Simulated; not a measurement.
# Interface layers in Ag/MgO/Ti

What does a monolayer at the interface do to tunnelling in Ag/MgO/Ti? The lower electrode is Ag fcc(111), the upper one Ti hcp(0001); the barrier is MgO rock salt(111) (O and Mg faces). In the first transport cell, after relaxation, the nearest pair of electrode and barrier is Ag–O at 2.09 Å, along the normal, at the lower face and Ti–Mg at 3.23 Å, at a slant, at the upper one. Added layers are forced onto the same net, whatever their own spacing. All share a net of side 2.97 Å, which strains the lower electrode by +1.2 %, the upper one by +1.4 % and the barrier by -1.2 %, against typed lattice constants near PBE's. The first steps treat the bulk electrodes alone.

Method: PBE DFT, plane waves, PAW files, in the first sound run; inputs show where later runs differ.

## (1) Starting point

It takes space group R-3m (No. 166, trigonal). Conventional cell: a = 2.970 Å, b = 2.970 Å, c = 7.127 Å, α = 90.00°, β = 90.00°, γ = 120.00°. Ag has 12 Ag at 2.93 to 2.97 Å nearest.

## (2) The strained electrode, 3 atoms, electrode Ag fcc(111)

The electrode is held to the junction's net and relaxed along the normal; its spacing is used for the ideal lead layers.

File input.yaml:

```yaml
crystal:
  lattice:
    - [2.97, 0.0, 0.0]
    - [-1.485, 2.5720954492, 0.0]
    - [0.0, 0.0, 7.1271292722]
  atoms:
    - { symbol: Ag, position: [0.0, 0.0, 0.0] }
    - { symbol: Ag, position: [0.3333333333, 0.6666666667, 0.3333333333] }
    - { symbol: Ag, position: [0.6666666667, 0.3333333333, 0.6666666667] }
kpoints:
  mp_grid: { grid: [18, 18, 4] }
scf:
  occupations: { method: fermi_dirac, width: 0.1 }
  max_iter: 150
hamiltonian:
  xc: pbe
relax:
  f_tol: 0.01
  max_steps: 40
  cell: { fix: [a, b, angles] }
```

On the command line:

```console
dft run input.yaml --threads 4 --pin off --max-ram 12288MiB --backend cpu --events-out ev --progress --plain --runs-dir out
```

Numbers of over 12 decimals in the logs are rounded to 6 here.

The program printed:

```text
Engine: dft, aarch64-unknown-linux-gnu
Pseudopotentials: kind: paw
Pseudopotential: Ag, paw, valence charge 19, recommended cutoff 420 eV (normal), Ag.paw
Functional definition: PBE
  parameter kappa = 0.804
  parameter beta = 0.066725
  exchange = pbe_x(kappa = kappa, mu = beta*pi^2/3)
  correlation = pbe_c(beta = beta)
Crystal: 3 atoms, lattice volume = 54.445 Å³
Basis set: ecut = 420 eV, 1043 PW (Γ), exchange–correlation on 40×40×96 points (8 copies of the dense FFT grid, shifted against one another)
Bands: 35, of which v1, the nominal top of the filled ones, is band 29 counted from 1 (28 counted from 0)
Symmetry: 36 space group operations
Space group: R-3m (ITA 166), of the structure as read, at distance tolerance 3.8e-5 Å
k-points: 138 of 1296
Non-local potential: Ag, projectors of the file, l = 0: 3, l = 1: 2, l = 2: 2, l = 3: 1
PAW form: soft (Blöchl's): semilocal exchange-correlation on the pseudo side does not see the compensation charge
PAW one-centre angular grid: Ag, 590 points (default); XC on 64 Gauss nodes
Initial density: superposition of atomic densities (neutral atoms: chi_scale 0, normalization atom), corrected by the library's trained network
Initial wavefunctions: pseudopotential atomic-orbital guess
Functional: x = pbe(κ = 0.804, μ = 0.219515), c = pbe(β = 0.066725)
SCF iter   1: F=—  HF=-22771.665425 eV  |F-HF|=—  |Δ(HF+E_count)|=         —  Δρ=7.91e-4  dr2=7.83e-5  ethr=1.77e-3  ⟨swp⟩=5.5  Hψ=16291  notcnv=0  defer=37
preconditioner: auto → Kerker (q_TF=auto, 2.749 Å⁻¹)  [metal: Δε(μ)=0.009 eV  Ē_g=11.219 eV  σ=0.100 eV  W_gap=0.02  n_scr=24 (ndim 8)  ℏωp=28.9 eV  f_vac=0.000  D(μ)=0.86/eV (n_scr^D=2)]
SCF iter   2: F=—  HF=-22771.666486 eV  |F-HF|=—  |Δ(HF+E_count)|=   1.06e-3  Δρ=4.21e-4  dr2=1.51e-5  ethr=1.37e-7  ⟨swp⟩=3.0  Hψ=11920  notcnv=0  defer=45
SCF iter   3: F=—  HF=-22771.666588 eV  |F-HF|=—  |Δ(HF+E_count)|=   1.02e-4  Δρ=1.07e-4  dr2=1.20e-6  ethr=2.64e-8  ⟨swp⟩=2.0  Hψ=6982  notcnv=0  defer=45
iter 4 did not close the SCF: its close was put off for the readings that it lacked (scf_convergence_deferred on its scf_iter line)
SCF iter   4: F=-22771.666595 eV  HF=-22771.666595 eV  |F-HF|=4.62e-8  |Δ(HF+E_count)|=   7.41e-6  Δρ=1.16e-5  dr2=2.21e-8  ethr=2.10e-9  ⟨swp⟩=2.0  Hψ=6996  notcnv=0  defer=45
iter 5 did not close the SCF: its close was put off for the readings that it lacked (scf_convergence_deferred on its scf_iter line)
SCF iter   5: F=-22771.666595 eV  HF=-22771.666595 eV  |F-HF|=1.71e-10  |Δ(HF+E_count)|=   5.22e-8  Δρ=1.51e-6  dr2=8.51e-10  ethr=3.87e-11  ⟨swp⟩=2.0  Hψ=6962  notcnv=0  defer=45
SCF iter   6: F=-22771.666595 eV  HF=-22771.666595 eV  |F-HF|=2.18e-11  |Δ(HF+E_count)|=  4.07e-10  Δρ=3.23e-7  dr2=3.04e-11  ethr=1.49e-12  ⟨swp⟩=1.0  Hψ=12235  notcnv=0
SCF 1 converged in 6 iterations: F = -22771.666595 eV  dr2 = 3.04e-11
  greatest PAW one-centre occupation: 1.000 electrons in one spin orbital (limit 2), on the Ag atom at site 2 (counted from 0), in its partial waves of l = 0
relax step   1: F+E_penalty+E_count = -22771.66659528 eV  Δ(F+E_penalty+E_count) = +0.000e0 eV  max|allowed force component| = 1.617e-27 eV/Å  Δτ_max = 0.0000 Å  P = -1.414 GPa  Ω = 54.445 Å³  fix = [a, b, alpha, beta, gamma]  reactions: a -1.895, b -1.895 GPa  (6 SCF iters, dr2 threshold 1.00e-7 eV, accepted)
Crystal: 3 atoms, lattice volume = 54.228 Å³
Initial density: handed on by an earlier stage of this run
Initial wavefunctions: those handed on with the density
iter 1 solved again at ethr=1.90e-7 eV; its pass at ethr=3.10e-3 eV (dr2=1.08e-4 eV) is discarded
SCF iter   1: F=—  HF=-22771.666964 eV  |F-HF|=—  |Δ(HF+E_count)|=         —  Δρ=4.03e-4  dr2=9.36e-5  ethr=1.90e-7  ⟨swp⟩=2.1  Hψ=20685  notcnv=0
preconditioner: auto → Kerker (q_TF=auto, 2.751 Å⁻¹)  [metal: Δε(μ)=0.002 eV  Ē_g=11.250 eV  σ=0.100 eV  W_gap=0.01  n_scr=24 (ndim 8)  ℏωp=29.0 eV  f_vac=0.000  D(μ)=0.85/eV (n_scr^D=2)]
SCF iter   2: F=—  HF=-22771.666906 eV  |F-HF|=—  |Δ(HF+E_count)|=   5.81e-5  Δρ=1.64e-4  dr2=1.25e-5  ethr=1.64e-7  ⟨swp⟩=2.3  Hψ=7111  notcnv=0
SCF iter   3: F=—  HF=-22771.666903 eV  |F-HF|=—  |Δ(HF+E_count)|=   2.62e-6  Δρ=6.85e-5  dr2=1.85e-6  ethr=2.19e-8  ⟨swp⟩=1.5  Hψ=5219  notcnv=0
SCF iter   4: F=-22771.666904 eV  HF=-22771.666904 eV  |F-HF|=2.75e-9  |Δ(HF+E_count)|=   6.08e-8  Δρ=1.51e-5  dr2=6.40e-8  ethr=5.26e-10  ⟨swp⟩=4.0  Hψ=15473  notcnv=0
SCF 2 converged in 4 iterations: F = -22771.666904 eV  dr2 = 6.40e-8
relax step   2: F+E_penalty+E_count = -22771.66690354 eV  Δ(F+E_penalty+E_count) = -3.083e-4 eV  max|allowed force component| = 5.962e-27 eV/Å  Δτ_max = 0.0000 Å  P = -1.063 GPa  Ω = 54.228 Å³  energy of the carried Pulay correction = +8.576e-5 eV  fix = [a, b, alpha, beta, gamma]  reactions: a -1.658, b -1.658 GPa  (4 SCF iters, dr2 threshold 3.00e-7 eV, accepted)
Crystal: 3 atoms, lattice volume = 54.276 Å³
iter 1 solved again at ethr=9.11e-9 eV; its pass at ethr=3.10e-3 eV (dr2=5.19e-6 eV) is discarded
SCF iter   1: F=—  HF=-22771.666942 eV  |F-HF|=—  |Δ(HF+E_count)|=         —  Δρ=9.59e-5  dr2=4.96e-6  ethr=9.11e-9  ⟨swp⟩=2.1  Hψ=20327  notcnv=0
preconditioner: auto → Kerker (q_TF=auto, 2.751 Å⁻¹)  [metal: Δε(μ)=0.004 eV  Ē_g=11.252 eV  σ=0.100 eV  W_gap=0.01  n_scr=24 (ndim 8)  ℏωp=29.0 eV  f_vac=0.000  D(μ)=0.86/eV (n_scr^D=2)]
SCF iter   2: F=—  HF=-22771.666903 eV  |F-HF|=—  |Δ(HF+E_count)|=   3.85e-5  Δρ=3.44e-5  dr2=5.32e-7  ethr=8.71e-9  ⟨swp⟩=2.3  Hψ=7274  notcnv=0
SCF iter   3: F=—  HF=-22771.666903 eV  |F-HF|=—  |Δ(HF+E_count)|=   1.37e-7  Δρ=1.41e-5  dr2=7.04e-8  ethr=9.33e-10  ⟨swp⟩=2.1  Hψ=6126  notcnv=0
SCF iter   4: F=-22771.666903 eV  HF=-22771.666903 eV  |F-HF|=3.27e-10  |Δ(HF+E_count)|=   1.29e-9  Δρ=3.12e-6  dr2=2.41e-9  ethr=6.97e-11  ⟨swp⟩=3.8  Hψ=14155  notcnv=0
SCF 3 converged in 4 iterations: F = -22771.666903 eV  dr2 = 2.41e-9
relax step   3: F+E_penalty+E_count = -22771.66690308 eV  Δ(F+E_penalty+E_count) = +4.534e-7 eV  max|allowed force component| = 3.779e-28 eV/Å  Δτ_max = 0.0000 Å  P = -1.141 GPa  Ω = 54.276 Å³  energy of the carried Pulay correction = +6.700e-5 eV  fix = [a, b, alpha, beta, gamma]  reactions: a -1.710, b -1.710 GPa  (4 SCF iters, dr2 threshold 3.97e-8 eV, accepted)
Initial wavefunctions: pseudopotential atomic-orbital guess (no wavefunctions were taken with the density)
iter 1 solved again at ethr=7.03e-10 eV; its pass at ethr=3.10e-3 eV (dr2=4.00e-7 eV) is discarded
SCF iter   1: F=—  HF=-22771.666867 eV  |F-HF|=—  |Δ(HF+E_count)|=         —  Δρ=1.09e-5  dr2=1.01e-8  ethr=7.03e-10  ⟨swp⟩=4.0  Hψ=32603  notcnv=0
preconditioner: auto → Kerker (q_TF=auto, 2.751 Å⁻¹)  [metal: Δε(μ)=0.003 eV  Ē_g=11.251 eV  σ=0.100 eV  W_gap=0.01  n_scr=24 (ndim 8)  ℏωp=29.0 eV  f_vac=0.000  D(μ)=0.86/eV (n_scr^D=2)]
SCF iter   2: F=—  HF=-22771.666830 eV  |F-HF|=—  |Δ(HF+E_count)|=   3.74e-5  Δρ=6.09e-6  dr2=3.55e-9  ethr=1.78e-11  ⟨swp⟩=2.1  Hψ=8269  notcnv=0
SCF iter   3: F=—  HF=-22771.666830 eV  |F-HF|=—  |Δ(HF+E_count)|=   4.13e-9  Δρ=1.01e-6  dr2=2.02e-10  ethr=6.23e-12  ⟨swp⟩=2.1  Hψ=7183  notcnv=0
SCF iter   4: F=-22771.666830 eV  HF=-22771.666830 eV  |F-HF|=3.64e-12  |Δ(HF+E_count)|=  8.00e-11  Δρ=2.31e-7  dr2=1.97e-11  ethr=1.00e-12  ⟨swp⟩=5.0  Hψ=19549  notcnv=0
SCF 4 converged in 4 iterations: F = -22771.666830 eV  dr2 = 1.97e-11
relax step   4: F+E_penalty+E_count = -22771.66682954 eV  Δ(F+E_penalty+E_count) = +7.355e-5 eV  max|allowed force component| = 7.538e-29 eV/Å  Δτ_max = 0.0000 Å  P = -1.140 GPa  Ω = 54.276 Å³  fix = [a, b, alpha, beta, gamma]  reactions: a -1.710, b -1.710 GPa  stress off target by 1.38e-4 GPa on what of the cell is left free  SCF on the basis re-selected at this cell (its energy is not comparable with the rows above)  (4 SCF iters)
basis re-selected at this cell: Δ(F+E_penalty+E_count) = +7.355e-5 eV, ΔP = +0.001 GPa vs the last step (what re-selecting the basis moved, of the pressure what is left beyond the Pulay correction that the steps carried, after the strain that the cell walked since its last selection, with what the two solves' SCF thresholds leave and, on support functions, any second-order correction that the steps lacked; it is no m [...]
SCF converged after 4 iterations
Free energy (F): -22771.666830 eV
Harris-Foulkes:  -22771.666830 eV  (|F-HF|=3.64e-12)
Internal energy: -22771.639032 eV  (E = F + TS)
E sigma→0 (E₀):  -22771.652931 eV
Entropy (-TS):   -0.027798 eV (-9.266 meV/atom)
Fermi energy:    16.069186 eV
--- Per-component energies (eV) ---
  E_band       = -767.191963
  E_kinetic    = 1580.472950
  E_local      = -6858.811924  (includes V_loc(G=0)·N_el)
  E_nonlocal   = 240.287344
  E_hartree    = 3104.652742
  E_xc         = -553.855515
  E_vxc        = -703.652980  (∫ρ·V_xc dr)
  E_paw        = -11706.179516  (= ΣΔE_a)
  E_vpaw       = -1234.793436  (= ΣTr[D̂ρ^β])
  E_aug_tail   = 0.000963  (compensation charges beyond the density's cutoff)
  E_ewald      = -8578.206076
  E_smearing   = -0.027798  (= −TS)
  E_closure    = -0.000000  (closes the sum)
  Σ components = -22771.666830   (vs F -22771.666830, Δ=0.00e0)
--- Forces (eV/Å), atoms counted from 1 ---
  atom   1  Ag    -0.00000000     0.00000000     0.00000000
  atom   2  Ag     0.00000000     0.00000000     0.00000000
  atom   3  Ag    -0.00000000    -0.00000000     0.00000000
  max |Σ_I F_I| component: 6.73e-29 eV/Å
--- Stress (GPa, compression-positive) ---
       -1.709643       0.000000       0.000000
        0.000000      -1.709643       0.000000
        0.000000       0.000000      -0.000138
  P = ⅓ Tr σ = -1.1398 GPa (-11.398 kbar)
--- Relaxed structure (3 steps of the walk, 3 accepted, 1 SCFs on fresh bases) ---
  F+E_penalty+E_count = -22771.66682954 eV   max|allowed force component| = 7.538e-29 eV/Å   (the final SCF, on the basis selected at the relaxed cell)
  cell:  # Å, volume = 54.2755 Å³
    - [2.970000, 0, 0]
    - [-1.485000, 2.572095, 0]
    - [0, 0, 7.104940]
  atoms:
    - { symbol: Ag, position: [0, 0, 0] }
    - { symbol: Ag, position: [0.333333, 0.666667, 0.333333] }
    - { symbol: Ag, position: [0.666667, 0.333333, 0.666667] }
```

Wall time 9.2 s (4 threads of Arm Neoverse V1, shared host); peak memory 0.48 GiB.

Relaxation path:

```
step  energy less that of the first step (eV)  largest force component (eV/Å)  pressure (GPa)  volume (Å³)
   1                                   0.0000                          0.0000           -1.41        54.45
   2                                  -0.0003                          0.0000           -1.06        54.23
   3                                  -0.0003                          0.0000           -1.14        54.28
  4*                                  -0.0002                          0.0000           -1.14        54.28
```

Relaxation steps marked * repeat the geometry before them on a plane-wave basis chosen anew for their cell, so energy and pressure can jump there.

The run keeps the 36 symmetry operations that it works with, so distortions that break them were not tested.

```
conventional cell, symmetrised  before  after  change
                         a (Å)   2.970  2.970  -0.0 %
                         b (Å)   2.970  2.970  -0.0 %
                         c (Å)   7.127  7.105  -0.3 %
              volume (Å³/atom)   18.15  18.09  -0.3 %
```

The relaxed structure:

```
Ag
1.0
     2.97000    0.00000    0.00000
    -1.48500    2.57210    0.00000
     0.00000    0.00000    7.10494
Ag
3
Direct
  0.00000 0.00000 0.00000
  0.33333 0.66667 0.33333
  0.66667 0.33333 0.66667
```

Numbers from this step:

```yaml
free_energy: -22771.6668 eV
fermi_energy: 16.07 eV
pressure: -1.140 GPa
```

The cell shrank by 0.3 % in volume.

## (3) Layer spacing of the electrode, 2 atoms, electrode Ti hcp(0001)

System of this step: Ti. The structure is hexagonal, space group P6_3/mmc (No. 194). Conventional cell: a = 2.970 Å, b = 2.970 Å, c = 4.606 Å, α = 90.00°, β = 90.00°, γ = 120.00°. Nearest to Ti lie 12 Ti at 2.87 to 2.97 Å.

The electrode is held to the junction's net and relaxed along the normal; its spacing is used for the ideal lead layers.

input.yaml, the sections that differ from step 2:

```yaml
crystal:
  lattice:
    - [2.97, 0.0, 0.0]
    - [-1.485, 2.5720954492, 0.0]
    - [0.0, 0.0, 4.6055631399]
  atoms:
    - { symbol: Ti, position: [0.0, 0.0, 0.0] }
    - { symbol: Ti, position: [0.3333333333, 0.6666666667, 0.5] }
kpoints:
  mp_grid: { grid: [18, 18, 7] }
# scf, hamiltonian, relax: as in step 2
```

The program printed:

```text
[...]
Crystal: 2 atoms, lattice volume = 35.182 Å³
Basis set: ecut = 420 eV, 687 PW (Γ), exchange–correlation on 40×40×64 points (8 copies of the dense FFT grid, shifted against one another)
Bands: 16, of which v1, the nominal top of the filled ones, is band 12 counted from 1 (11 counted from 0)
Symmetry: 24 space group operations
[...]
k-points: 148 of 2268
[...]
SCF iter   1: F=—  HF=-4999.365917 eV  |F-HF|=—  |Δ(HF+E_count)|=         —  Δρ=4.53e-3  dr2=3.60e-3  ethr=1.77e-3  ⟨swp⟩=4.4  Hψ=22027  notcnv=0
automatic band count: the SCF goes on with 20 bands, as 16 were too few: the levels above may hold too much charge
[...]
SCF iter   2: F=—  HF=-4999.365032 eV  |F-HF|=—  |Δ(HF+E_count)|=   8.85e-4  Δρ=2.35e-3  dr2=1.17e-3  ethr=1.50e-5  ⟨swp⟩=1.0  Hψ=4144  notcnv=0
[...]
SCF iter   6: F=-4999.365110 eV  HF=-4999.365110 eV  |F-HF|=2.73e-12  |Δ(HF+E_count)|=   7.94e-9  Δρ=4.37e-7  dr2=3.96e-11  ethr=3.45e-11  ⟨swp⟩=2.0  Hψ=8377  notcnv=0
SCF 1 converged in 6 iterations: F = -4999.365110 eV  dr2 = 3.96e-11
[...]
relax step   1: F+E_penalty+E_count = -4999.36511009 eV  Δ(F+E_penalty+E_count) = +0.000e0 eV  max|allowed force component| = 2.961e-16 eV/Å  Δτ_max = 0.0000 Å  P = -1.053 GPa  Ω = 35.182 Å³  fix = [a, b, alpha, beta, gamma]  reactions: a -1.786, b -1.786 GPa  (6 SCF iters, dr2 threshold 1.00e-7 eV, accepted)
Crystal: 2 atoms, lattice volume = 35.292 Å³
Bands: 20, of which v1, the nominal top of the filled ones, is band 12 counted from 1 (11 counted from 0)
[...]
SCF iter   6: F=-4999.365187 eV  HF=-4999.365187 eV  |F-HF|=9.09e-13  |Δ(HF+E_count)|=  9.09e-13  Δρ=2.12e-8  dr2=5.11e-14  ethr=1.00e-12  ⟨swp⟩=1.0  Hψ=6512  notcnv=0
SCF 2 converged in 6 iterations: F = -4999.365187 eV  dr2 = 5.11e-14
relax step   2: F+E_penalty+E_count = -4999.36518672 eV  Δ(F+E_penalty+E_count) = -7.663e-5 eV  max|allowed force component| = 2.776e-16 eV/Å  Δτ_max = 0.0000 Å  P = -1.393 GPa  Ω = 35.292 Å³  energy of the carried Pulay correction = -9.860e-6 eV  fix = [a, b, alpha, beta, gamma]  reactions: a -2.010, b -2.010 GPa  (6 SCF iters, dr2 threshold 2.00e-7 eV, accepted)
Crystal: 2 atoms, lattice volume = 35.262 Å³
[...]
SCF iter   6: F=-4999.365205 eV  HF=-4999.365205 eV  |F-HF|=1.82e-12  |Δ(HF+E_count)|=    0.00e0  Δρ=1.90e-9  dr2=6.45e-16  ethr=1.00e-12  ⟨swp⟩=1.0  Hψ=6512  notcnv=0
SCF 3 converged in 6 iterations: F = -4999.365205 eV  dr2 = 6.45e-16
relax step   3: F+E_penalty+E_count = -4999.36520457 eV  Δ(F+E_penalty+E_count) = -1.785e-5 eV  max|allowed force component| = 1.480e-16 eV/Å  Δτ_max = 0.0000 Å  P = -1.299 GPa  Ω = 35.262 Å³  energy of the carried Pulay correction = -7.128e-6 eV  fix = [a, b, alpha, beta, gamma]  reactions: a -1.948, b -1.948 GPa  (6 SCF iters, dr2 threshold 6.24e-8 eV, accepted)
[...]
SCF iter   8: F=-4999.365210 eV  HF=-4999.365210 eV  |F-HF|=1.82e-12  |Δ(HF+E_count)|=    0.00e0  Δρ=2.90e-10  dr2=1.65e-17  ethr=1.00e-12  ⟨swp⟩=1.7  Hψ=6682  notcnv=0
SCF 4 converged in 8 iterations: F = -4999.365210 eV  dr2 = 1.65e-17
relax step   4: F+E_penalty+E_count = -4999.36521045 eV  Δ(F+E_penalty+E_count) = -5.886e-6 eV  max|allowed force component| = 1.018e-16 eV/Å  Δτ_max = 0.0000 Å  P = -1.299 GPa  Ω = 35.262 Å³  fix = [a, b, alpha, beta, gamma]  reactions: a -1.948, b -1.948 GPa  stress off target by 1.17e-3 GPa on what of the cell is left free  SCF on the basis re-selected at this cell (its energy is not comparable with the rows above)  (8 SCF iters)
basis re-selected at this cell: Δ(F+E_penalty+E_count) = -5.886e-6 eV, ΔP = -0.000 GPa vs the last step (what re-selecting the basis moved, of the pressure what is left beyond the Pulay correction that the steps carried, after the strain that the cell walked since its last selection, with what the two solves' SCF thresholds leave and, on support functions, any second-order correction that the steps lacked; it is no m [...]
SCF converged after 8 iterations
Free energy (F): -4999.365210 eV
[...]
Internal energy: -4999.287643 eV  (E = F + TS)
E sigma→0 (E₀):  -4999.326427 eV
Entropy (-TS):   -0.077567 eV (-38.784 meV/atom)
Fermi energy:    13.131719 eV
[...]
--- Stress (GPa, compression-positive) ---
       -1.948275       0.000000       0.000000
        0.000000      -1.948275       0.000000
        0.000000       0.000000      -0.001167
  P = ⅓ Tr σ = -1.2992 GPa (-12.992 kbar)
--- Relaxed structure (3 steps of the walk, 3 accepted, 1 SCFs on fresh bases) ---
[...]
cell:  # Å, volume = 35.2618 Å³
    - [2.970000, 0, 0.0]
    - [-1.485000, 2.572095, 0.0]
    - [0.0, 0.0, 4.615955]
  atoms:
    - { symbol: Ti, position: [9.251858539620026e-18, -5.0885221963063406e-17, 0.0] }
    - { symbol: Ti, position: [0.333333, 0.666667, 0.500000] }
```

Wall time 5.3 s (4 threads); peak memory 0.4 GiB; 20 s of CPU time.

Step by step:

```
step  energy less that of the first step (eV)  largest force component (eV/Å)  pressure (GPa)  volume (Å³)
   1                                   0.0000                          0.0000           -1.05        35.18
   2                                  -0.0001                          0.0000           -1.39        35.29
   3                                  -0.0001                          0.0000           -1.30        35.26
  4*                                  -0.0001                          0.0000           -1.30        35.26
```

Relaxation steps marked * repeat the geometry before them on a plane-wave basis chosen anew for their cell, so energy and pressure can jump there.

The run keeps the 24 symmetry operations that it works with, so distortions that break them were not tested.

```
conventional cell, symmetrised  before  after  change
                         a (Å)   2.970  2.970  -0.0 %
                         b (Å)   2.970  2.970  -0.0 %
                         c (Å)   4.606  4.616  +0.2 %
              volume (Å³/atom)   17.59  17.63  +0.2 %
```

Final coordinates:

```cif
data_structure
_symmetry_space_group_name_H-M 'P 1'
_symmetry_Int_Tables_number 1
_cell_length_a 2.9700
_cell_length_b 2.9700
_cell_length_c 4.6160
_cell_angle_alpha 90.000
_cell_angle_beta 90.000
_cell_angle_gamma 120.000
_cell_volume 35.26
loop_
_atom_site_label
_atom_site_type_symbol
_atom_site_fract_x
_atom_site_fract_y
_atom_site_fract_z
_atom_site_occupancy
Ti1 Ti 0.00000 0.00000 0.00000 1
Ti2 Ti 0.33333 0.66667 0.50000 1
```

Numbers from this step:

```
free energy  : -4999.3652 eV
Fermi energy : 13.13 eV
pressure     : -1.299 GPa
```

The cell grew by 0.2 % in volume.

[end of part 1 of 7]

[Logs are printed without paths, hosts, clocks, repeated set-up lines and the standing remarks that a program may print on its own settings, such as how far it seeks lower states.]

[Hosts, paths, dates, database ids (printed as entryN), source tags and the programs' standing remarks are cut or masked in the printed files.]
